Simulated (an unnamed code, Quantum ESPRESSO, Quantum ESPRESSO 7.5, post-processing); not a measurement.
# 2H-TaS2, 1 layer: response to a perpendicular field

Aim: how 2H-TaS2, 1 layer screens a field along its normal, and what the field does to its bands.

Method: plane-wave DFT, PBE, GBRV ultrasoft pseudopotentials (geometry and cross-check by the unnamed code with PAW datasets; geometry under PBE), in Quantum ESPRESSO 7.5.

Report form: the programs' logs are mostly left out.

### 1. Starting point

The cell holds 3 atoms: 2 S and 1 Ta. Its edges and angles: a = 3.340 Å, b = 3.340 Å, c = 20.488 Å, α = 90.0°, β = 90.0°, γ = 120.0°. It derives from TaS2. Vacuum lies along c.

This run has no spin polarisation although its electron count is odd. A spin-polarised state was not tried and may lie lower.

### 2. Geometry from the unnamed code

A relaxation in the unnamed code fixes the structure of this slab for the runs on it.

input.yaml

```yaml
crystal:
  lattice:
    - [3.34, 0.0, 0.0]
    - [-1.67, 2.8925248486, 0.0]
    - [0.0, 0.0, 20.4879602444]
  atoms:
    - { symbol: S, position: [0.3333333333, 0.6666666667, 0.4148778062] }
    - { symbol: Ta, position: [0.0, 0.0, 0.5] }
    - { symbol: S, position: [0.3333333333, 0.6666666667, 0.5851221938] }
kpoints:
  mp_grid: { grid: [12, 12, 1] }
hamiltonian:
  xc: pbe
scf:
  occupations: { method: fermi_dirac, width: 0.05 }
  convergence: { dr2_threshold: 1.0e-08 }
efield:
  axis: 3
  dipole_correction: true
  ramp_position: 0.97
  ramp_width: 0.04
relax:
  f_tol: 0.01
  cell: { fix: [c, alpha, beta] }
output:
  write_potential: true
  write_density: true
  volumetric_format: npy
```

On the command line:

```
> dft run input.yaml --threads 4 --pin off --max-ram 8192MiB --backend cpu --events-out ev --progress --plain --runs-dir out
```

Wall time 12 s (4 threads of Intel Xeon Platinum 8259CL at 2.50GHz (Skylake/Cascade Lake), shared host); peak memory 0.54 GiB.

Step by step:

| step | energy less that of the first step (eV) | largest force component (eV/Å) | pressure (GPa) | volume (Å³) |
| --- | --- | --- | --- | --- |
| 1 | 0.0000 | 2.5612 | -3.66 | 197.93 |
| 2 | -0.4925 | 0.2816 | 0.49 | 197.35 |
| 3 | -0.4969 | 0.0665 | -0.13 | 198.35 |
| 4 | -0.4972 | 0.0020 | 0.00 | 198.03 |
| 5* | -0.4972 | 0.0020 | 0.00 | 198.03 |

Relaxation steps marked * repeat the geometry before them on a plane-wave basis chosen anew for their cell, so energy and pressure can jump there.

Forces are held to the 6 operations that the run works with; a distortion that breaks them can't arise in this run.

| cell as run | before | after | change |
| --- | --- | --- | --- |
| a (Å) | 3.340 | 3.341 | +0.0 % |
| b (Å) | 3.340 | 3.341 | +0.0 % |

The atoms that moved most (Å, along periodic axes as changes of fractional coordinates times the final cell, across vacuum about the mean position):

| atom | dx | dy | dz | length |
| --- | --- | --- | --- | --- |
| S1 | 0.000 | 0.000 | 0.181 | 0.181 |
| S3 | 0.000 | 0.000 | -0.181 | 0.181 |

Final coordinates:

```xyz
3
Lattice="3.3408 0.0000 0.0000 -1.6704 2.8932 0.0000 0.0000 0.0000 20.4880" Properties=species:S:1:pos:R:3
S     0.0000    1.9288    8.6808
Ta    0.0000    0.0000   10.2440
S     0.0000    1.9288   11.8072
```

Read from the output:

| Item | Value |
| --- | --- |
| free energy | -11739.5663 eV |
| energy at zero smearing | -11739.5566 eV |
| smearing term TS | 0.01941 eV |
| Fermi energy | -1.364 eV |
| symmetry operations | 6 |
| work function of the upper face | 5.927 eV |
| work function of the lower face | 5.927 eV |
| dipole along the normal | 1.53e-6 e·Å |

### 3. SCF with pw.x: no field

The zero-field run is the reference. tefield and dipfield are on already, so that all runs share k-points and boundary.

Level of this step: plane-wave DFT, PBE, GBRV ultrasoft pseudopotentials (Quantum ESPRESSO 7.5).

f0.in

```
&control
  prefix = 'f0'
  outdir = './out'
  pseudo_dir = './pseudo'
  calculation = 'scf'
  tprnfor = .true.
  tefield = .true.
  dipfield = .true.
/
&system
  ibrav = 0
  nat = 3
  ntyp = 2
  ecutwfc = 40
  ecutrho = 200
  occupations = 'smearing'
  smearing = 'fd'
  degauss = 0.004
  edir = 3
  emaxpos = 0.97
  eopreg = 0.04
  eamp = 0.0
/
&electrons
  conv_thr = 1e-09
  mixing_beta = 0.4
  electron_maxstep = 120
  mixing_mode = 'plain'
/
ATOMIC_SPECIES
  S   32.0600  s_pbe_v1.4.uspp.F.UPF
  Ta  180.9479  ta_pbe_v1.uspp.F.UPF
CELL_PARAMETERS angstrom
  3.34080975271850 0.00000000000000 -0.00000000000000
  -1.67040487635925 2.89322611506503 0.00000000000000
  -0.00000000000000 0.00000000000000 20.48796024440000
ATOMIC_POSITIONS crystal
  S   0.333333333333 0.666666666667 0.423702288410
  Ta  -0.000000000000 -0.000000000000 0.499999997640
  S   0.333333333333 0.666666666667 0.576297713949
K_POINTS automatic
  12 12 1 0 0 0
```

On the command line:

```
> OMP_NUM_THREADS=1 mpirun -n 4 pw.x -nk 4 -in f0.in > f0.out
```

Numbers from this step:

```
free energy             : -2589.2936 eV
energy at zero smearing : -2589.2822 eV
Fermi energy            : -1.360 eV
dipole along the normal : -2.08e-5 e·Å
```

The run needed 12 iterations to bring the estimated error under 1e-09 Ry.

### 4. Potential by pp.x

plot_num = 11 writes the bare and Hartree potential. It leaves out exchange and correlation, which fade slowly, so it flattens close to the surface.

f0.pot.in

```
&inputpp
  prefix = 'f0'
  outdir = './out'
  filplot = 'f0.pot.dat'
  plot_num = 11
/
```

On the command line:

```
> OMP_NUM_THREADS=1 mpirun -n 4 pp.x -in f0.pot.in > f0.pot.out
```

Read from the output:

| Quantity | Value |
| --- | --- |
| work function of the upper face | 5.924 eV |
| slope of the potential above | 2.33e-5 eV/Å |
| upper vacuum line continued to the top atoms, over the Fermi level | 5.924 eV |
| work function of the lower face | 5.923 eV |
| slope of the potential below | -1.95e-5 eV/Å |
| lower vacuum line continued to the bottom atoms, over the Fermi level | 5.923 eV |

The vacuum is flat to 0.1 meV/Å, so its level is well defined. Inside the slab the curve depends on the local part of the pseudopotentials; only the vacuum level has a meaning of its own.

### 5. Bands along a path: no field

The density is frozen and the levels are solved along a path.

f0.bands.in, as its differences from the input of step 3:

```diff
@@ -1,7 +1,6 @@
 &control
-  prefix = 'f0'
+  prefix = 'f0.bands'
   outdir = './out'
   pseudo_dir = './pseudo'
-  calculation = 'scf'
-  tprnfor = .true.
+  calculation = 'bands'
   tefield = .true.
@@ -22,8 +21,9 @@
   eamp = 0.0
+  nbnd = 18
 /
 &electrons
-  conv_thr = 1e-09
+  conv_thr = 1e-07
   mixing_beta = 0.4
   electron_maxstep = 120
-  mixing_mode = 'plain'
+  mixing_mode = 'local-TF'
 /
@@ -40,3 +40,7 @@
   S   0.333333333333 0.666666666667 0.576297713949
-K_POINTS automatic
-  12 12 1 0 0 0
+K_POINTS crystal_b
+4
+  0.0000000000 0.0000000000 0.0000000000 14
+  0.5000000000 0.0000000000 0.0000000000 14
+  0.3333333333 0.3333333333 0.0000000000 14
+  0.0000000000 0.0000000000 0.0000000000 1
```

On the command line:

```
> cp -r out/f0.save out/f0.bands.save
> cp out/f0.xml out/f0.bands.xml
> OMP_NUM_THREADS=1 mpirun -n 4 pw.x -nk 4 -in f0.bands.in > f0.bands.out
```

Band numbers count within the set of bands kept for display. The electronic bands at the labelled points (eV, zero at the Fermi level; # counts the bands kept):

| point | #3 | #4 | #5 | #6 | #7 | #8 | #9 | #10 |
| --- | --- | --- | --- | --- | --- | --- | --- | --- |
| Γ | -2.44 | -1.53 | -1.32 | -1.32 | 1.03 | 3.23 | 3.23 | 3.32 |
| halfway | -3.20 | -2.26 | -1.81 | -1.25 | 0.03 | 3.09 | 3.09 | 3.60 |
| M | -3.79 | -2.90 | -1.54 | -1.28 | -0.27 | 3.58 | 3.94 | 4.41 |
| halfway | -3.72 | -2.87 | -2.49 | -1.58 | 0.18 | 3.11 | 4.22 | 4.57 |
| K | -3.88 | -3.47 | -2.72 | -1.76 | 0.67 | 2.33 | 4.24 | 4.70 |
| halfway | -3.37 | -2.79 | -2.01 | -1.06 | -0.05 | 2.78 | 3.47 | 3.54 |
| Γ | -2.44 | -1.53 | -1.32 | -1.32 | 1.03 | 3.23 | 3.23 | 3.32 |

### 6. Self-consistent run: field 0.1 V/Å

eamp is the field in Hartree atomic units (1 a.u. = 51.42 V/Å). With dipfield on, it is the field in the vacuum beside an isolated sheet. The run starts from the density of the one before.

f1.in, as its differences from the input of step 3:

```diff
@@ -1,3 +1,3 @@
 &control
-  prefix = 'f0'
+  prefix = 'f1'
   outdir = './out'
@@ -21,3 +21,3 @@
   eopreg = 0.04
-  eamp = 0.0
+  eamp = 0.00194469
 /
@@ -28,2 +28,3 @@
   mixing_mode = 'plain'
+  startingpot = 'file'
 /
```

On the command line:

```
> cp -r out/f0.save out/f1.save
> OMP_NUM_THREADS=1 mpirun -n 4 pw.x -nk 4 -in f1.in > f1.out
```

Read from the output:

- free energy: -2589.2950 eV
- energy at zero smearing: -2589.2836 eV
- Fermi energy: -1.345 eV
- dipole along the normal: 0.02725 e·Å

The dipole goes from -0.0000 to 0.0273 e Å, 0.2727 e Å per V/Å.

### 7. Electrostatic potential

f1.pot.in

```
&inputpp
  prefix = 'f1'
  outdir = './out'
  filplot = 'f1.pot.dat'
  plot_num = 11
/
```

On the command line:

```
> OMP_NUM_THREADS=1 mpirun -n 4 pp.x -in f1.pot.in > f1.pot.out
```

Numbers from this step:

* slope of the potential above: 0.1000 eV/Å
* upper vacuum line continued to the top atoms, over the Fermi level: 5.825 eV
* slope of the potential below: 0.09998 eV/Å
* lower vacuum line continued to the bottom atoms, over the Fermi level: 6.022 eV

The slope in the vacuum is 0.100 eV/Å for an applied 0.10 V/Å, as it should be.

### 8. SCF with pw.x: field 0.2 V/Å

f2.in, as its differences from the input of step 6:

```diff
@@ -1,3 +1,3 @@
 &control
-  prefix = 'f1'
+  prefix = 'f2'
   outdir = './out'
@@ -21,3 +21,3 @@
   eopreg = 0.04
-  eamp = 0.00194469
+  eamp = 0.00388938
 /
```

On the command line:

```
> cp -r out/f0.save out/f2.save
> OMP_NUM_THREADS=1 mpirun -n 4 pw.x -nk 4 -in f2.in > f2.out
```

Read from the output:

```
free energy             : -2589.2991 eV
energy at zero smearing : -2589.2876 eV
Fermi energy            : -1.330 eV
dipole along the normal : 0.05438 e·Å
```

The dipole goes from -0.0000 to 0.0544 e Å, 0.2720 e Å per V/Å.

### 9. Electrostatic potential

f2.pot.in

```
&inputpp
  prefix = 'f2'
  outdir = './out'
  filplot = 'f2.pot.dat'
  plot_num = 11
/
```

On the command line:

```
> OMP_NUM_THREADS=1 mpirun -n 4 pp.x -in f2.pot.in > f2.pot.out
```

Read from the output:

| Item | Value |
| --- | --- |
| slope of the potential above | 0.2000 eV/Å |
| upper vacuum line continued to the top atoms, over the Fermi level | 5.729 eV |
| slope of the potential below | 0.2000 eV/Å |
| lower vacuum line continued to the bottom atoms, over the Fermi level | 6.122 eV |

The slope in the vacuum is 0.200 eV/Å for an applied 0.20 V/Å, as it should be.

### 10. Bands along a path: field 0.2 V/Å

f2.bands.in, as its differences from the input of step 5:

```diff
@@ -1,3 +1,3 @@
 &control
-  prefix = 'f0.bands'
+  prefix = 'f2.bands'
   outdir = './out'
@@ -20,3 +20,3 @@
   eopreg = 0.04
-  eamp = 0.0
+  eamp = 0.00388938
   nbnd = 18
```

On the command line:

```
> cp -r out/f2.save out/f2.bands.save
> cp out/f2.xml out/f2.bands.xml
> OMP_NUM_THREADS=1 mpirun -n 4 pw.x -nk 4 -in f2.bands.in > f2.bands.out
```

Band numbers count within the set of bands kept for display. The electronic bands at the labelled points (eV, zero at the Fermi level; # counts the bands kept):

| point | #3 | #4 | #5 | #6 | #7 | #8 | #9 | #10 |
| --- | --- | --- | --- | --- | --- | --- | --- | --- |
| Γ | -2.44 | -1.53 | -1.32 | -1.32 | 1.03 | 3.22 | 3.22 | 3.32 |
| halfway | -3.20 | -2.26 | -1.81 | -1.25 | 0.03 | 3.09 | 3.09 | 3.60 |
| M | -3.79 | -2.91 | -1.54 | -1.28 | -0.27 | 3.58 | 3.94 | 4.41 |
| halfway | -3.72 | -2.87 | -2.49 | -1.58 | 0.18 | 3.11 | 4.22 | 4.57 |
| K | -3.88 | -3.47 | -2.72 | -1.76 | 0.67 | 2.33 | 4.24 | 4.69 |
| halfway | -3.37 | -2.79 | -2.02 | -1.06 | -0.05 | 2.78 | 3.46 | 3.54 |
| Γ | -2.44 | -1.53 | -1.32 | -1.32 | 1.03 | 3.22 | 3.22 | 3.32 |

Upper empty bands that drop with the field can be states of the vacuum, held by the sawtooth; they depend on the cell's width.

### 11. Self-consistent run: field 0.3 V/Å

f3.in, as its differences from the input of step 8:

```diff
@@ -1,3 +1,3 @@
 &control
-  prefix = 'f2'
+  prefix = 'f3'
   outdir = './out'
@@ -21,3 +21,3 @@
   eopreg = 0.04
-  eamp = 0.00388938
+  eamp = 0.00583407
 /
```

On the command line:

```
> cp -r out/f0.save out/f3.save
> OMP_NUM_THREADS=1 mpirun -n 4 pw.x -nk 4 -in f3.in > f3.out
```

Numbers from this step:

- free energy: -2589.3059 eV
- energy at zero smearing: -2589.2944 eV
- Fermi energy: -1.317 eV
- dipole along the normal: 0.08161 e·Å

The dipole goes from -0.0000 to 0.0816 e Å, 0.2721 e Å per V/Å.

### 12. Electrostatic potential

f3.pot.in

```
&inputpp
  prefix = 'f3'
  outdir = './out'
  filplot = 'f3.pot.dat'
  plot_num = 11
/
```

On the command line:

```
> OMP_NUM_THREADS=1 mpirun -n 4 pp.x -in f3.pot.in > f3.pot.out
```

Numbers from this step:

```
slope of the potential above                                          : 0.3000 eV/Å
upper vacuum line continued to the top atoms, over the Fermi level    : 5.633 eV
slope of the potential below                                          : 0.3000 eV/Å
lower vacuum line continued to the bottom atoms, over the Fermi level : 6.222 eV
```

The slope in the vacuum is 0.300 eV/Å for an applied 0.30 V/Å, as it should be.

Each curve counts from the Fermi level of its own run.

The potential energy (potential at 0 V/Å) oscillates, so the rows of the table below give means over windows of 1 Å about each position, cut where the curve ends. Its maxima inside the range that stand out by 2 % of the span (Å: eV): 9.4: -5.38, 11.0: -5.38. Its minima: 8.8: -11.6, 10.2: -6.56, 11.7: -11.6.

The runs together. The potential energy by z; means over each step:

| z (Å) | potential at 0 V/Å (eV) | potential at 0.1 V/Å (eV) | potential at 0.2 V/Å (eV) | potential at 0.3 V/Å (eV) |
| --- | --- | --- | --- | --- |
| 0 | 5.92 | 5.26 | 4.60 | 3.94 |
| 1 | 5.92 | 5.25 | 4.59 | 3.92 |
| 2 | 5.92 | 5.35 | 4.79 | 4.22 |
| 3 | 5.92 | 5.45 | 4.99 | 4.52 |
| 4 | 5.92 | 5.55 | 5.19 | 4.82 |
| 5 | 5.92 | 5.65 | 5.38 | 5.12 |
| 6 | 5.91 | 5.74 | 5.57 | 5.40 |
| 7 | 5.59 | 5.51 | 5.43 | 5.36 |
| 8 | -0.827 | -0.846 | -0.866 | -0.885 |
| 9 | -8.77 | -8.78 | -8.78 | -8.79 |
| 10 | -6.30 | -6.30 | -6.30 | -6.30 |
| 11 | -6.39 | -6.39 | -6.39 | -6.38 |
| 12 | -7.73 | -7.72 | -7.71 | -7.71 |
| 13 | 4.33 | 4.37 | 4.41 | 4.46 |
| 14 | 5.86 | 5.98 | 6.11 | 6.23 |
| 15 | 5.92 | 6.14 | 6.36 | 6.59 |
| 16 | 5.92 | 6.24 | 6.57 | 6.89 |
| 17 | 5.92 | 6.34 | 6.77 | 7.19 |
| 18 | 5.92 | 6.44 | 6.97 | 7.49 |
| 19 | 5.92 | 6.54 | 7.17 | 7.79 |
| 20 | 5.92 | 6.37 | 6.81 | 7.25 |

### 13. Bands along a path: field 0.3 V/Å

f3.bands.in, as its differences from the input of step 10:

```diff
@@ -1,3 +1,3 @@
 &control
-  prefix = 'f2.bands'
+  prefix = 'f3.bands'
   outdir = './out'
@@ -20,3 +20,3 @@
   eopreg = 0.04
-  eamp = 0.00388938
+  eamp = 0.00583407
   nbnd = 18
```

On the command line:

```
> cp -r out/f3.save out/f3.bands.save
> cp out/f3.xml out/f3.bands.xml
> OMP_NUM_THREADS=1 mpirun -n 4 pw.x -nk 4 -in f3.bands.in > f3.bands.out
```

Band numbers count within the set of bands kept for display. The electronic bands at the labelled points (eV, zero at the Fermi level; # counts the bands kept):

| point | #3 | #4 | #5 | #6 | #7 | #8 | #9 | #10 |
| --- | --- | --- | --- | --- | --- | --- | --- | --- |
| Γ | -2.44 | -1.53 | -1.32 | -1.32 | 1.03 | 3.22 | 3.22 | 3.32 |
| halfway | -3.20 | -2.26 | -1.81 | -1.25 | 0.03 | 3.08 | 3.09 | 3.60 |
| M | -3.79 | -2.91 | -1.54 | -1.28 | -0.27 | 3.58 | 3.94 | 4.41 |
| halfway | -3.72 | -2.87 | -2.49 | -1.58 | 0.18 | 3.11 | 4.21 | 4.57 |
| K | -3.88 | -3.47 | -2.72 | -1.76 | 0.67 | 2.33 | 4.24 | 4.69 |
| halfway | -3.37 | -2.79 | -2.02 | -1.06 | -0.05 | 2.78 | 3.46 | 3.55 |
| Γ | -2.44 | -1.53 | -1.32 | -1.32 | 1.03 | 3.22 | 3.22 | 3.32 |

Upper empty bands that drop with the field can be states of the vacuum, held by the sawtooth; they depend on the cell's width.

### 14. Density by pp.x

plot_num = 0 writes the valence density.

f0.rho.in

```
&inputpp
  prefix = 'f0'
  outdir = './out'
  filplot = 'f0.rho.dat'
  plot_num = 0
/
```

On the command line:

```
> OMP_NUM_THREADS=1 mpirun -n 4 pp.x -in f0.rho.in > f0.rho.out
```

Numbers from this step:

* electrons by integration: 25.00 e

Mean over planes. Valence density, planar mean against z:

| z (Å) | valence density, planar mean (e/Å³) |
| --- | --- |
| 5.0 | 2.4e-5 |
| 5.5 | 1.1e-4 |
| 6.0 | 5.2e-4 |
| 6.5 | 0.00253 |
| 7.0 | 0.0128 |
| 7.5 | 0.0626 |
| 8.0 | 0.240 |
| 8.5 | 0.383 |
| 9.0 | 0.448 |
| 9.5 | 0.502 |
| 10.0 | 0.955 |
| 10.5 | 0.952 |
| 11.0 | 0.495 |
| 11.5 | 0.447 |
| 12.0 | 0.381 |
| 12.5 | 0.234 |
| 13.0 | 0.0605 |
| 13.5 | 0.0123 |
| 14.0 | 0.00242 |
| 14.5 | 5.0e-4 |
| 15.0 | 1.0e-4 |
| 15.5 | 2.3e-5 |

Valence density in the ca plane at fractional y = 0.667, with atoms of S within 0.2 Å of it. It is the smooth field of the valence electrons, not physical close to the nuclei.

Values in units of 1e-1 e/Å³, 5 rows by 16 columns, each cell a mean:
```
0.0 0.0 0.0 0.0 0.0 0.0 0.5 1.6 4.0 3.8 1.6 0.4 0.0 0.0 0.0 0.0
0.0 0.0 0.0 0.0 0.0 0.1 1.3 4.1 3.6 3.6 4.0 1.1 0.1 0.0 0.0 0.0
0.0 0.0 0.0 0.0 0.0 0.2 4.8 9.3 4.8 5.3 9.3 4.4 0.2 0.0 0.0 0.0
0.0 0.0 0.0 0.0 0.0 0.2 5.8 9.0 5.3 5.8 9.0 5.4 0.2 0.0 0.0 0.0
0.0 0.0 0.0 0.0 0.0 0.1 2.3 6.7 3.9 4.0 6.6 2.0 0.1 0.0 0.0 0.0
```
Columns run along c (16.0 Å, from fractional 0.07 to 0.85 of the cell), rows up along a (3.3 Å). Atoms in or near the plane, at fractional coordinates: S at (0.42, 0.33), S at (0.58, 0.33).

The density integrates to 25.000 electrons, as the 25 of the input ask.

### 15. Density by pp.x

f2.rho.in

```
&inputpp
  prefix = 'f2'
  outdir = './out'
  filplot = 'f2.rho.dat'
  plot_num = 0
/
```

On the command line:

```
> OMP_NUM_THREADS=1 mpirun -n 4 pp.x -in f2.rho.in > f2.rho.out
```

### 16. Charge moved by a field of 0.2 V/Å

Numbers from this step:

| Property | Result |
| --- | --- |
| largest charge moved across a plane | 0.001118 e/Å² |
| dipole step | -1.019 eV |

The planar mean by z:

| z (Å) | planar mean (e/Å³) |
| --- | --- |
| 3.0 | 4.4e-8 |
| 3.5 | 1.4e-7 |
| 4.0 | 4.5e-7 |
| 4.5 | 1.5e-6 |
| 5.0 | 4.8e-6 |
| 5.5 | 1.5e-5 |
| 6.0 | 4.7e-5 |
| 6.5 | 1.3e-4 |
| 7.0 | 3.4e-4 |
| 7.5 | 6.8e-4 |
| 8.0 | 6.5e-4 |
| 8.5 | 1.7e-4 |
| 9.0 | 2.0e-4 |
| 9.5 | -1.2e-4 |
| 10.0 | -1.3e-4 |
| 10.5 | 1.3e-4 |
| 11.0 | 1.0e-4 |
| 11.5 | -2.0e-4 |
| 12.0 | -1.8e-4 |
| 12.5 | -6.8e-4 |
| 13.0 | -6.7e-4 |
| 13.5 | -3.2e-4 |
| 14.0 | -1.2e-4 |
| 14.5 | -4.1e-5 |
| 15.0 | -1.3e-5 |
| 15.5 | -3.7e-6 |
| 16.0 | -1.1e-6 |
| 16.5 | -3.0e-7 |
| 17.0 | -8.5e-8 |
| 17.5 | -2.5e-8 |

Table of running integral, electrons below z by z:

| z (Å) | running integral, electrons below z (e/Å²) |
| --- | --- |
| 3 | 2.1e-8 |
| 4 | 2.2e-7 |
| 5 | 2.3e-6 |
| 6 | 2.4e-5 |
| 7 | 1.9e-4 |
| 8 | 8.3e-4 |
| 9 | 0.00108 |
| 10 | 0.00101 |
| 11 | 0.00111 |
| 12 | 9.7e-4 |
| 13 | 3.7e-4 |
| 14 | 4.8e-5 |
| 15 | 4.5e-6 |
| 16 | 3.7e-7 |
| 17 | 2.9e-8 |

### 17. Polarisability from the dipole between 0 and 0.1 V/A

This step gave:

```
change of slope in the vacuum : 0.10000 eV/Å
polarisability a cell         : 3.927 Å³
sheet polarisability 4πα/A    : 5.106 Å
```

(Continued in part 2 of 2.)

[Logs are printed without paths, hosts, clocks, repeated set-up lines and the standing remarks that a program may print on its own settings, such as how far it seeks lower states.]

[Hosts, paths, dates, database ids (printed as entryN), source tags and the programs' standing remarks are cut or masked in the printed files.]

[Maps of the electrostatic potential energy from the unnamed code leave out the sawtooth potential of an applied field or a dipole correction, so their vacuum need not be flat; planar profiles and work functions include it.]
